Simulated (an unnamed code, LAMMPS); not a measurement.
**A faulty run on Li+ BF4- in ethylene carbonate and dimethyl sulfoxide and propylene carbonate at 380 K (188 atoms)**

Program: the unnamed code. The cell: 44 C, 34 O, 76 H, 4 S, 5 B, 20 F and 5 Li.

Input file input.yaml:

```yaml
crystal:
  lattice:
    - [13.28698, 0.0, 0.0]
    - [0.0, 13.28698, 0.0]
    - [0.0, 0.0, 13.28698]
  atoms:
    - { symbol: c, position: [0.89774, 0.70046, 0.48799] }
    - { symbol: C, position: [0.83808, 0.62729, 0.4155] }
    - { symbol: C, position: [0.89812, 0.54383, 0.37445] }
    - { symbol: O, position: [0.93221, 0.58797, 0.28881] }
    - { symbol: C, position: [0.86031, 0.65825, 0.25549] }
    - { symbol: O, position: [0.8433, 0.69188, 0.17414] }
    - { symbol: O, position: [0.80154, 0.68636, 0.33607] }
    - { symbol: H, position: [0.85321, 0.76391, 0.50022] }
    - { symbol: H, position: [0.91199, 0.67048, 0.56241] }
    - { symbol: H, position: [0.96483, 0.72732, 0.44697] }
    - { symbol: H, position: [0.77653, 0.58987, 0.45632] }
    - { symbol: H, position: [0.95528, 0.5219, 0.42377] }
    - { symbol: H, position: [0.84743, 0.48204, 0.36123] }
    - { symbol: C, position: [0.57466, 0.93109, 0.75921] }
    - { symbol: C, position: [0.67452, 0.87339, 0.7714] }
    - { symbol: C, position: [0.66247, 0.76983, 0.81108] }
    - { symbol: O, position: [0.67205, 0.77973, 0.914] }
    - { symbol: C, position: [0.75139, 0.85242, 0.92087] }
    [... 164 atom lines left out ...]
    - { symbol: F, position: [0.58659, 0.22832, 0.11316] }
    - { symbol: Li, position: [0.0153, 0.07055, 0.3379] }
    - { symbol: Li, position: [0.45001, 0.84981, 0.46916] }
    - { symbol: Li, position: [0.64994, 0.23589, 0.96683] }
    - { symbol: Li, position: [0.10535, 0.28243, 0.39553] }
    - { symbol: Li, position: [0.88732, 0.78335, 0.06512] }
kpoints:
  mp_grid: { grid: [1, 1, 1] }
hamiltonian:
  xc: pbe
  dispersion: d3bj
scf:
  occupations: { method: fixed }
  max_iter: 50
output:
  forces: true
```

Command:

```bash
$ dft run input.yaml --threads 8 --pin off --max-ram 15872MiB --backend cpu --events-out ev --progress --plain --runs-dir out
```

What it wrote:

```text
Error: YAML parse error: error: line 7 column 17: `c` is not an element symbol (H … Og, case-exact)
 --> <input>:7:17
  |
5 |     - [0.0, 0.0, 13.28698]
6 |   atoms:
7 |     - { symbol: c, position: [0.89774, 0.70046, 0.48799] }
  |                 ^ `c` is not an element symbol (H … Og, case-exact)
8 |     - { symbol: C, position: [0.83808, 0.62729, 0.4155] }
9 |     - { symbol: C, position: [0.89812, 0.54383, 0.37445] }
  |
```

It took 0.02 s on 8 threads of Intel Xeon Platinum 8559C (Emerald Rapids), shared host; peak memory 0.028 GiB.

Q: Name the fault and the fix.

An unknown element: crystal.atoms[0].symbol = "c".

The fix is to type the element's symbol rightly.

The program refused it before any cycle.

[Logs are printed without paths, hosts, clocks, repeated set-up lines and the standing remarks that a program may print on its own settings, such as how far it seeks lower states.]

[Hosts, paths, dates, database ids (printed as entryN), source tags and the programs' standing remarks are cut or masked in the printed files.]
